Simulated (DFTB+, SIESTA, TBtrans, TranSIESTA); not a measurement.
# Green-function transport: 1,4-benzenediamine between two Au chains, part 2 of 4

A study of how the conductance of 1,4-benzenediamine between two Au chains changes with the level of theory. The current runs along the third cell vector; the first and last atoms are layers of the leads.

SIESTA 5.4.2, TranSIESTA 5.4.2, TBtrans 5.4.2, DFTB+ 25.1 and DFTB+ 25.1, with a numpy script; PBE, numerical atomic orbitals (DZP), PseudoDojo norm-conserving files converted to PSML; other levels are named step by step (the session's first sound run).

So far. Step 2 (The electrode): SIESTA lists orbital radii in bohr. The longest on the lead's atoms, 6.13 bohr, is 3.24 Å, so two such orbitals overlap up to 6.49 Å; the nearest atoms of layers two apart are 10.40 Å apart. The projectors of the pseudopotentials let the Hamiltonian reach a little farther than the overlap.

## 3. Self-consistent junction, 0 V, case PBE, DZP

This step: PBE, numerical atomic orbitals (DZP), PseudoDojo norm-conserving files converted to PSML; open system by non-equilibrium Green functions (TranSIESTA 5.4.2).

Now the junction itself. A periodic cycle gives a start, then the density is found from Green functions with open boundaries, summed on a complex contour that starts below the deepest valence shell.

DEV.fdf

```
SystemLabel DEV
NumberOfAtoms 26
NumberOfSpecies 4
%block ChemicalSpeciesLabel
  1 79 Au
  2 1 H
  3 7 N
  4 6 C
%endblock ChemicalSpeciesLabel
LatticeConstant 1.0 Ang
%block LatticeVectors
  10.797709 0.000000 0.000000
  0.000000 9.419492 0.000000
  0.000000 0.000000 32.194300
%endblock LatticeVectors
AtomicCoordinatesFormat Ang
%block AtomicCoordinatesAndAtomicSpecies
  5.398854 4.709746 1.300000 1
  5.398854 4.709746 3.900000 1
  5.398854 4.709746 6.500000 1
  5.398854 4.709746 9.100000 1
  5.398854 4.709746 11.700000 1
  4.555804 3.250004 13.184350 2
  6.241897 3.250000 13.184350 2
  5.398852 3.742430 13.461931 3
  5.398853 4.146803 14.801447 4
  7.547705 4.274316 14.950603 2
  3.250000 4.274320 14.950605 2
  6.597740 4.450983 15.446959 4
  4.199966 4.450986 15.446960 4
  6.597741 4.968508 16.747340 4
  4.199967 4.968510 16.747341 4
  7.547706 5.145177 17.243694 2
  3.250003 5.145179 17.243696 2
  5.398855 5.272690 17.392853 4
  5.398856 5.677063 18.732370 3
  6.241903 6.169489 19.009950 2
  4.555810 6.169492 19.009950 2
  5.398854 4.709746 20.494300 1
  5.398854 4.709746 23.094300 1
  5.398854 4.709746 25.694300 1
  5.398854 4.709746 28.294300 1
  5.398854 4.709746 30.894300 1
%endblock AtomicCoordinatesAndAtomicSpecies
XC.Functional GGA
XC.Authors PBE
PAO.BasisSize DZP
PAO.EnergyShift 0.01 Ry
PAO.SplitNorm 0.15
Mesh.Cutoff 300 Ry
ElectronicTemperature 300 K
Spin non-polarized
MaxSCFIterations 200
SCF.MustConverge true
SCF.DM.Tolerance 0.002
SCF.H.Tolerance 0.03 eV
TS.SCF.DM.Tolerance 0.0001
TS.SCF.H.Tolerance 2.205e-04 Ry
SCF.Mixer.Method Pulay
SCF.Mixer.Weight 0.1
SCF.Mixer.History 10
WriteMullikenPop 1
%block kgrid.MonkhorstPack
  1 0 0 0.0
  0 1 0 0.0
  0 0 5 0.0
%endblock kgrid.MonkhorstPack
%block TS.Elecs
  Left
  Right
%endblock TS.Elecs
%block TS.Elec.Left
  HS ELEC.TSHS
  chemical-potential Left
  semi-inf-direction -A3
  electrode-position 1
  bulk true
  Eta 0.0001 eV
  Out-of-core true
  tbt.Out-of-core false
%endblock TS.Elec.Left
%block TS.Elec.Right
  HS ELEC.TSHS
  chemical-potential Right
  semi-inf-direction +A3
  electrode-position end -1
  bulk true
  Eta 0.0001 eV
  Out-of-core true
  tbt.Out-of-core false
%endblock TS.Elec.Right
%block TS.ChemPots
  Left
  Right
%endblock TS.ChemPots
%block TS.ChemPot.Left
  mu V/2
  contour.eq
    begin
      C-Left
      T-Left
    end
%endblock TS.ChemPot.Left
%block TS.Contour.C-Left
  part circle
  from -130.0 eV + V/2 to -10 kT + V/2
  points 40
  method g-legendre
%endblock TS.Contour.C-Left
%block TS.Contour.T-Left
  part tail
  from prev to inf
  points 10
  method g-fermi
%endblock TS.Contour.T-Left
%block TS.ChemPot.Right
  mu -V/2
  contour.eq
    begin
      C-Right
      T-Right
    end
%endblock TS.ChemPot.Right
%block TS.Contour.C-Right
  part circle
  from -130.0 eV - V/2 to -10 kT - V/2
  points 40
  method g-legendre
%endblock TS.Contour.C-Right
%block TS.Contour.T-Right
  part tail
  from prev to inf
  points 10
  method g-fermi
%endblock TS.Contour.T-Right
TS.Elecs.Neglect.Principal true
TS.Contours.Eq.Pole 2.5 eV
%block TS.Contours.nEq
  neq
%endblock TS.Contours.nEq
%block TS.Contour.nEq.neq
  part line
  from -|V|/2 - 5 kT to |V|/2 + 5 kT
  delta 0.02 eV
  method mid-rule
%endblock TS.Contour.nEq.neq
Diag.ParallelOverK true
SaveElectrostaticPotential true
DM.UseSaveDM true
SolutionMethod transiesta
TS.Voltage 0 eV
TS.SCF.dQ.Converge false
TS.Contours.nEq.Eta 0.005 eV
```

The run is started by

```
> OMP_NUM_THREADS=1 siesta DEV.fdf > dzp.scf0.out
```

Output:

```text
[set-up: chosen lines alone; mixer, timer, moment and ruler lines and repeats of a warning are left out throughout]
                           *  WELCOME TO SIESTA  *
reinit: Reading from file DEV.fdf
reinit: System Label: DEV
Semicore shell(s) with  8 electrons included in the valence for Au
# WARNING: This information might be incomplete!
siesta: System type = chain
initatomlists: Number of atoms, orbitals, and projectors:     26   334   354
redata: Spin configuration                          = none
redata: Mesh Cutoff                                 =   300.0000 Ry
redata: Max. number of SCF Iter                     =      200
Total number of electrons:   232.000000
siesta: k-grid: Number of k-points = 3
ts: Voltage                                         =    0.0000 Volts
ts: Electronic temperature                          =  300.000000 K
ts: Solution method                                 =    BTD
ts:           >> Electrodes <<
ts: >> Left
ts:   Semi-infinite direction for electrode         = negative wrt. E3
ts:   Chemical shift                                =    0.000000 eV
ts:   Electronic temperature                        =  300.000000 K
ts:   Bulk H, S in electrode region                 =    T
ts: >> Right
ts:   Semi-infinite direction for electrode         = positive wrt. E3
ts:   Chemical shift                                =    0.000000 eV
ts:   Electronic temperature                        =  300.000000 K
ts:   Bulk H, S in electrode region                 =    T
ts:            >> Residual contour <<
ts:    Number of poles                              =   16
ts:          >> Equilibrium contour <<
 Left principal cell is perfect!
 Right principal cell is perfect!
Attempting to read DM, EDM from TSDE file... Failed...
Attempting to read DM from file... Failed...
transiesta: Initialization run using siesta
InitMesh: MESH = 120 x 100 x 360 = 4320000
InitMesh: Mesh cutoff (required, used) =   300.000   311.492 Ry
[...]
iscf     Eharris(eV)        E_KS(eV)     FreeEng(eV)     dDmax    Ef(eV) dHmax(eV)
   scf:    1   -41441.898995   -41787.972388   -41788.050730  2.851725 -1.414275 46.727511
   scf:    2   -41812.845262   -41897.589451   -41897.644623  0.683127 -1.855251 46.658928
   scf:    3   -41954.517468   -41945.997753   -41946.066290  0.700678 -2.966789 11.769838
   scf:    4   -41950.596442   -41951.294089   -41951.375468  0.419521 -3.688547 15.617074
   scf:    5   -41964.488110   -41959.462805   -41959.474907  0.750652 -4.713277  7.436476
   scf:    6   -41961.651515   -41960.893463   -41960.897779  0.232036 -5.064519  2.307552
   scf:    7   -41961.214260   -41961.088969   -41961.094645  0.070685 -5.138675  0.847385
   scf:    8   -41961.126579   -41961.140870   -41961.161250  0.067994 -5.113497  0.479578
   scf:    9   -41961.164636   -41961.156867   -41961.177586  0.021736 -5.112067  0.247331
   scf:   10   -41961.153715   -41961.158014   -41961.176814  0.024578 -5.115845  0.240191
   scf:   11   -41961.167016   -41961.163686   -41961.181113  0.012396 -5.126597  0.128120
   scf:   12   -41961.163686   -41961.164576   -41961.182645  0.012524 -5.127729  0.057485
   scf:   13   -41961.161148   -41961.163109   -41961.182930  0.006495 -5.125585  0.061834
   scf:   14   -41961.162054   -41961.162818   -41961.183145  0.007309 -5.125619  0.040698
   scf:   15   -41961.163881   -41961.163449   -41961.183265  0.004614 -5.128616  0.018059
   scf:   16   -41961.163292   -41961.163387   -41961.183300  0.002023 -5.129474  0.003605
   scf:   17   -41961.163394   -41961.163391   -41961.183301  0.000238 -5.129660  0.001569
SCF Convergence by DM+H criterion
max |DM_out - DM_in|         :     0.0002380313
max |H_out - H_in|      (eV) :     0.0015691242
SCF cycle converged after 17 iterations
[...]
*  WELCOME TO TRANSIESTA  *
[...]
transiesta: Charge distribution, target =    232.00000
Total charge                  [Q]  :    232.00000
Device                        [D]  :    117.49834
Left                          [E1] :    56.63061
Left                 / device [C1] :     0.39094
Right                         [E2] :    56.63061
Right                / device [C2] :     0.39094
Other                         [O]  :      0.45856
Excess charge                [dQ]  :  9.66338E-13
ts-q:         D        E1        C1        E2        C2         dQ
ts-q:   117.632    56.631     0.413    56.631     0.413  0.178E+00
[...]
iscf     Eharris(eV)        E_KS(eV)     FreeEng(eV)     dDmax    Ef(eV) dHmax(eV)
ts-scf:    1   -49363.228224   -49361.269860   -49361.269860  0.051265 -5.129660  0.656626
ts-q:   117.552    56.631     0.409    56.631     0.409  0.910E-01
ts-scf:    2   -49359.997418   -49360.672695   -49360.672695  0.018737 -5.129660  0.265309
ts-q:   117.521    56.631     0.406    56.631     0.406  0.521E-01
ts-scf:    3   -49359.963812   -49360.335141   -49360.335141  0.011141 -5.129660  0.112882
ts-q:   117.521    56.631     0.402    56.631     0.402  0.450E-01
ts-scf:    4   -49360.003004   -49360.172182   -49360.172182  0.004605 -5.129660  0.040380
ts-q:   117.514    56.631     0.400    56.631     0.400  0.345E-01
ts-scf:    5   -49359.929060   -49360.055034   -49360.055034  0.002656 -5.129660  0.036849
ts-q:   117.523    56.631     0.400    56.631     0.400  0.425E-01
ts-scf:    6   -49360.133635   -49360.091127   -49360.091127  0.002583 -5.129660  0.028172
ts-q:   117.519    56.631     0.400    56.631     0.400  0.387E-01
ts-scf:    7   -49360.046793   -49360.070528   -49360.070528  0.000909 -5.129660  0.006980
ts-q:   117.520    56.631     0.400    56.631     0.400  0.400E-01
ts-scf:    8   -49360.088757   -49360.079113   -49360.079113  0.000771 -5.129660  0.001946
ts-q:   117.520    56.631     0.400    56.631     0.400  0.392E-01
ts-scf:    9   -49360.060752   -49360.070276   -49360.070276  0.000473 -5.129660  0.005657
ts-q:   117.520    56.631     0.400    56.631     0.400  0.399E-01
ts-scf:   10   -49360.083288   -49360.076472   -49360.076472  0.000358 -5.129660  0.000572
ts-q:   117.520    56.631     0.400    56.631     0.400  0.398E-01
ts-scf:   11   -49360.074900   -49360.075729   -49360.075729  0.000050 -5.129660  0.000276
SCF Convergence by DM+H criterion
max |DM_out - DM_in|         :     0.0000499826
max |H_out - H_in|      (eV) :     0.0002760343
     Q(TS) - Q(dev)          :     0.0398099225
SCF cycle converged after 11 iterations
[...]
siesta: E_KS(eV) =           -41961.8394
[...]
Max    2.966691    constrained
[...]
Max    2.966691    constrained
[...]
transiesta: Charge distribution, target =    232.00000
Total charge                  [Q]  :    232.03981
Device                        [D]  :    117.52016
Left                          [E1] :    56.63061
Left                 / device [C1] :     0.39994
Right                         [E2] :    56.63061
Right                / device [C2] :     0.39994
Other                         [O]  :      0.45856
Excess charge                [dQ]  :  3.98099E-02
[...]
siesta: Final energy (eV):
siesta:  Band Struct. =   -7135.567448
siesta:       Kinetic =   12839.038551
siesta:       Hartree =   33859.350642
siesta:         Edftu =       0.000000
siesta:       Eso     =       0.000000
siesta:    Ext. field =       0.000000
siesta:         Exch. =   -7233.336726
siesta:         Corr. =    -450.282301
siesta:     Bulk bias =       0.000000
siesta:   Exch.-corr. =   -7683.619028
siesta:  Ion-electron =  -81938.927290
siesta:       Ion-ion =     962.317771
siesta:       Ekinion =       0.000000
siesta: D3 dispersion =       0.000000
siesta:         Total =  -41961.839354
ts:         E-dN  =       0.000000
ts:     Band Stru =   -3283.324615
ts:       Kinetic =    5844.831867
ts:      Ion-elec =  -82342.956980
ts:         Total =  -49360.075729
siesta:         Fermi =      -5.129660
siesta: Atomic forces (eV/Ang):
siesta:      1    0.000000   -0.032457   -0.199040
siesta:      2   -0.000000    0.007150    0.268889
siesta:      3    0.000000    0.124506    0.122928
siesta:      4   -0.000001   -0.038536    0.130348
siesta:      5    0.000003    1.496888   -2.966690
siesta:      6   -0.645061   -0.890255    0.016895
siesta:      7    0.645078   -0.890270    0.016889
siesta:      8   -0.000022   -0.714070    0.929425
siesta:      9   -0.000036    0.901243    0.133889
siesta:     10    0.732046   -0.162311   -0.406709
siesta:     11   -0.732036   -0.162308   -0.406706
siesta:     12    0.320629    0.057383    0.624436
siesta:     13   -0.320601    0.057366    0.624411
siesta:     14    0.320605   -0.057378   -0.624443
siesta:     15   -0.320567   -0.057373   -0.624433
siesta:     16    0.732067    0.162309    0.406717
siesta:     17   -0.732079    0.162316    0.406727
siesta:     18   -0.000024   -0.901237   -0.133857
siesta:     19   -0.000025    0.714036   -0.929476
siesta:     20    0.645098    0.890282   -0.016881
siesta:     21   -0.645071    0.890271   -0.016886
siesta:     22   -0.000004   -1.496890    2.966691
siesta:     23   -0.000001    0.038537   -0.130345
siesta:     24   -0.000000   -0.124506   -0.122928
siesta:     25   -0.000000   -0.007151   -0.268893
siesta:     26    0.000000    0.032457    0.199039
siesta: ----------------------------------------
siesta:    Tot   -0.000002   -0.000000   -0.000000
[...]
WARNING: BASIS_ENTHALPY and BASIS_HARRIS_ENTHALPY files are deprecated. They will be removed in future releases.
[...]
Mulliken Atomic Populations:
Atom #   charge [q] valence [e]  Species
     1    -0.016142   19.016142  Au
     2    -0.025519   19.025519  Au
     3    -0.018196   19.018196  Au
     4    -0.157472   19.157472  Au
     5     0.074772   18.925228  Au
     6    -0.116431    1.116431  H
     7    -0.116431    1.116431  H
     8     0.370843    4.629157  N
     9     0.040114    3.959886  C
    10    -0.223490    1.223490  H
    11    -0.223490    1.223490  H
    12     0.195767    3.804233  C
    13     0.195767    3.804233  C
    14     0.195767    3.804233  C
    15     0.195767    3.804233  C
    16    -0.223490    1.223490  H
    17    -0.223490    1.223490  H
    18     0.040115    3.959885  C
    19     0.370843    4.629157  N
    20    -0.116431    1.116431  H
    21    -0.116431    1.116431  H
    22     0.074772   18.925228  Au
    23    -0.157472   19.157472  Au
    24    -0.018194   19.018194  Au
    25    -0.025519   19.025519  Au
    26    -0.016141   19.016141  Au
--------------------
 Total    -0.039810
[...]
dhscf: Vacuum level (max, mean) =    0.104260   -0.683969 eV
[...]
InitMesh               1       0.036       0.036     0.04
[...]
Job completed
Job completed
```

It took 82 s on 1 MPI rank of Intel Xeon 6975P-C (Granite Rapids), shared host; peak memory 0.78 GiB.

Numbers from this step:

| Item | Value |
| --- | --- |
| orbitals | 334 |
| excess charge of the open region | 0.0398 e |

The open region is not held to a fixed charge; it ends 0.040 electron over neutrality, which can shift levels. The largest force on an atom between the electrode layers and over 3 Å from them is 3.3 eV/Å, so this geometry lies far from its minimum at this level.

## 4. T(E) at 0 V, case PBE, DZP

This step: PBE, numerical atomic orbitals (DZP), PseudoDojo norm-conserving files converted to PSML; open system by non-equilibrium Green functions (TBtrans 5.4.2).

With the Hamiltonian fixed, the transmission follows on an energy grid along the real axis; no further self-consistency is needed.

TBT.fdf

```
TS.Voltage 0 eV
%block TBT.k
  1 0 0 0.0
  0 1 0 0.0
  0 0 1 0.0
%endblock TBT.k
%block TBT.Contour.line
  from -2.0125 eV to 2.0125 eV
  delta 0.025 eV
  method mid-rule
%endblock TBT.Contour.line
TBT.T.Bulk true
TBT.DOS.Gf true
TBT.T.Eig 3
TBT.Elecs.Eta 0.0001 eV
TBT.DOS.A true
TBT.Current.Orb true
%include DEV.fdf
```

The run is started by

```
> OMP_NUM_THREADS=1 tbtrans TBT.fdf > dzp.tbt0.out
```

Output:

```text
[set-up: chosen lines alone; mixer, timer, moment and ruler lines and repeats of a warning are left out throughout]
                           *  WELCOME TO TBtrans  *
reinit: Reading from file TBT.fdf
reinit: System Label: DEV
tbt: Number of transport k-points = 1
tbt: Electronic temperature (reference)             =  300.0000 K
tbt: No applied bias
tbt:           >> Electrodes <<
tbt: >> Left
tbt:   Chemical shift                               =    0.000000 eV
tbt:   Electronic temperature                       =  300.000000 K
tbt:   Electrode self-energy imaginary Eta          =  0.1000E-03 eV
tbt: >> Right
tbt:   Chemical shift                               =    0.000000 eV
tbt:   Electronic temperature                       =  300.000000 K
tbt:   Electrode self-energy imaginary Eta          =  0.1000E-03 eV
ts:              >> TBtrans contour <<
 Left principal cell is perfect!
 Right principal cell is perfect!
Region (20): [A]-device
  [ 4 -- 23 ]
  [ 1 -- 3 ]
  [ 4 -- 5 ]
  [ 24 -- 26 ]
  [ 22 -- 23 ]
Region (4): [TRI] device region
tbt: [memory] sum of electrode and sparse: 1.931 MB
tbt: Estimated file size of DEV.TBT.nc: 19.259 MB
[...]
Currents (ensure entire Fermi function window):
Left -> Right, V [V] / I [A]:  0.00000     V /  0.00000     A
Left -> Right, V [V] / P [W]:  0.00000     V /  0.00000     W
```

It took 3.7 s on 1 MPI rank; peak memory 0.22 GiB.

This step gave:

* transmission at the Fermi level: 0.1127
* open channels of the lead: 0.9996
* conductance: 0.1119 G₀
* thermopower: 8.845 μV/K

One spin. Transmission against energy, zero at the Fermi level:

| energy (eV) | transmission |
| --- | --- |
| -2.000 | 0.441 |
| -1.925 | 0.993 |
| -1.900 | 0.789 |
| -1.800 | 0.0667 |
| -1.700 | 0.0268 |
| -1.600 | 0.0227 |
| -1.500 | 0.0241 |
| -1.400 | 0.0275 |
| -1.300 | 0.0327 |
| -1.200 | 0.0409 |
| -1.100 | 0.0577 |
| -1.000 | 0.135 |
| -0.900 | 0.124 |
| -0.800 | 0.112 |
| -0.700 | 0.104 |
| -0.600 | 0.0982 |
| -0.500 | 0.0949 |
| -0.400 | 0.0934 |
| -0.300 | 0.0940 |
| -0.200 | 0.0974 |
| -0.100 | 0.118 |
| 0.000 | 0.113 |
| 0.100 | 0.0954 |
| 0.200 | 0.0843 |
| 0.300 | 0.0763 |
| 0.400 | 0.0708 |
| 0.500 | 0.0671 |
| 0.600 | 0.0648 |
| 0.700 | 0.0638 |
| 0.800 | 0.0639 |
| 0.900 | 0.0651 |
| 1.000 | 0.0675 |
| 1.100 | 0.0711 |
| 1.200 | 0.0764 |
| 1.300 | 0.0836 |
| 1.400 | 0.0936 |
| 1.500 | 0.107 |
| 1.600 | 0.127 |
| 1.700 | 0.156 |
| 1.800 | 0.199 |
| 1.900 | 0.268 |
| 2.000 | 0.384 |

Mulliken DOS an atom, one spin over height of the atomic layer and energy from the Fermi level.

log10 of the mean of each cell in states/eV. Values, 12 rows by 10 columns:
```
-1.1 -1.1 -2.2 -1.5 -1.5 -1.5 -1.5 -2.2 -1.1 -1.1
-1.2 -1.1 -2.3 -1.9 -1.9 -1.9 -1.9 -2.3 -1.1 -1.2
-1.3 -1.0 -2.2 -2.1 -2.1 -2.1 -2.1 -2.2 -1.0 -1.3
-1.4 -1.0 -2.2 -2.3 -2.1 -2.1 -2.3 -2.2 -1.0 -1.4
-1.4 -0.9 -2.1 -2.3 -2.2 -2.2 -2.3 -2.1 -0.9 -1.4
-1.0 -0.9 -2.0 -2.3 -2.1 -2.1 -2.3 -2.0 -0.9 -1.0
 0.1 -0.7 -2.0 -2.3 -2.1 -2.1 -2.3 -2.0 -0.7  0.1
 0.3 -0.6 -1.9 -2.3 -2.1 -2.1 -2.3 -1.9 -0.6  0.3
 0.8 -0.5 -1.9 -2.3 -2.0 -2.0 -2.3 -1.9 -0.5  0.8
 0.2 -0.5 -2.0 -2.4 -2.2 -2.2 -2.4 -2.0 -0.5  0.2
-0.1 -0.4 -2.1 -2.4 -2.2 -2.2 -2.4 -2.1 -0.4 -0.1
-0.2  0.1 -1.3 -1.3 -1.2 -1.2 -1.3 -1.3  0.1 -0.2
```
Columns: height of the atomic layer (Å) from 9.1 to 23.1 (not evenly spaced); rows upwards: energy from the Fermi level (eV) from -2 to 2.

One spin. Open channels of the lead against energy, zero at the Fermi level:

| energy (eV) | open channels of the lead |
| --- | --- |
| -2.000 | 3.00 |
| -1.900 | 3.00 |
| -1.800 | 3.00 |
| -1.700 | 3.00 |
| -1.600 | 3.00 |
| -1.500 | 3.00 |
| -1.400 | 3.00 |
| -1.300 | 3.00 |
| -1.200 | 3.00 |
| -1.100 | 4.99 |
| -1.000 | 5.99 |
| -0.900 | 5.99 |
| -0.800 | 5.99 |
| -0.700 | 4.00 |
| -0.600 | 4.00 |
| -0.500 | 4.00 |
| -0.400 | 4.00 |
| -0.300 | 4.00 |
| -0.200 | 4.00 |
| -0.100 | 3.00 |
| 0.000 | 1.000 |
| 0.100 | 1.000 |
| 0.200 | 1.000 |
| 0.300 | 1.000 |
| 0.400 | 1.000 |
| 0.500 | 1.000 |
| 0.600 | 1.000 |
| 0.700 | 1.000 |
| 0.800 | 1.000 |
| 0.900 | 1.000 |
| 1.000 | 1.000 |
| 1.100 | 1.000 |
| 1.200 | 1.000 |
| 1.300 | 1.000 |
| 1.400 | 1.000 |
| 1.500 | 1.000 |
| 1.600 | 1.000 |
| 1.700 | 1.000 |
| 1.800 | 1.000 |
| 1.900 | 1.000 |
| 2.000 | 1.000 |

The eigenchannel transmission by energy, zero at the Fermi level:

| energy (eV) | channel 1 | channel 2 |
| --- | --- | --- |
| -2.000 | 0.441 | 3.6e-4 |
| -1.800 | 0.0664 | 3.6e-4 |
| -1.600 | 0.0226 | 3.1e-5 |
| -1.400 | 0.0275 | 8.2e-6 |
| -1.200 | 0.0408 | 8.6e-6 |
| -1.000 | 0.135 | 9.4e-6 |
| -0.800 | 0.112 | 1.0e-5 |
| -0.600 | 0.0982 | 1.1e-5 |
| -0.400 | 0.0934 | 1.1e-5 |
| -0.200 | 0.0974 | 7.7e-6 |
| 0.000 | 0.113 | 3.2e-12 |
| 0.200 | 0.0843 | 2.8e-14 |
| 0.400 | 0.0708 | 6.0e-15 |
| 0.600 | 0.0648 | 2.6e-15 |
| 0.800 | 0.0639 | 1.7e-15 |
| 1.000 | 0.0675 | 1.5e-15 |
| 1.200 | 0.0764 | 2.0e-15 |
| 1.400 | 0.0936 | 4.8e-15 |
| 1.600 | 0.127 | 1.4e-13 |
| 1.800 | 0.199 | 7.2e-15 |
| 2.000 | 0.384 | 1.3e-15 |

The conductance is 0.112 G0. By hand: With G0 = 2e²/h = 77.48 µS, G = 0.112 × 77.48 µS = 8.67 µS, a resistance of 115 kΩ.

(Part 2 of 4 ends here.)

[Logs are printed without paths, hosts, clocks, repeated set-up lines and the standing remarks that a program may print on its own settings, such as how far it seeks lower states.]

[Hosts, paths, dates, database ids (printed as entryN), source tags and the programs' standing remarks are cut or masked in the printed files.]

[The hand estimate by Mott's formula is printed only where it lies within 25 % of the full integral.]
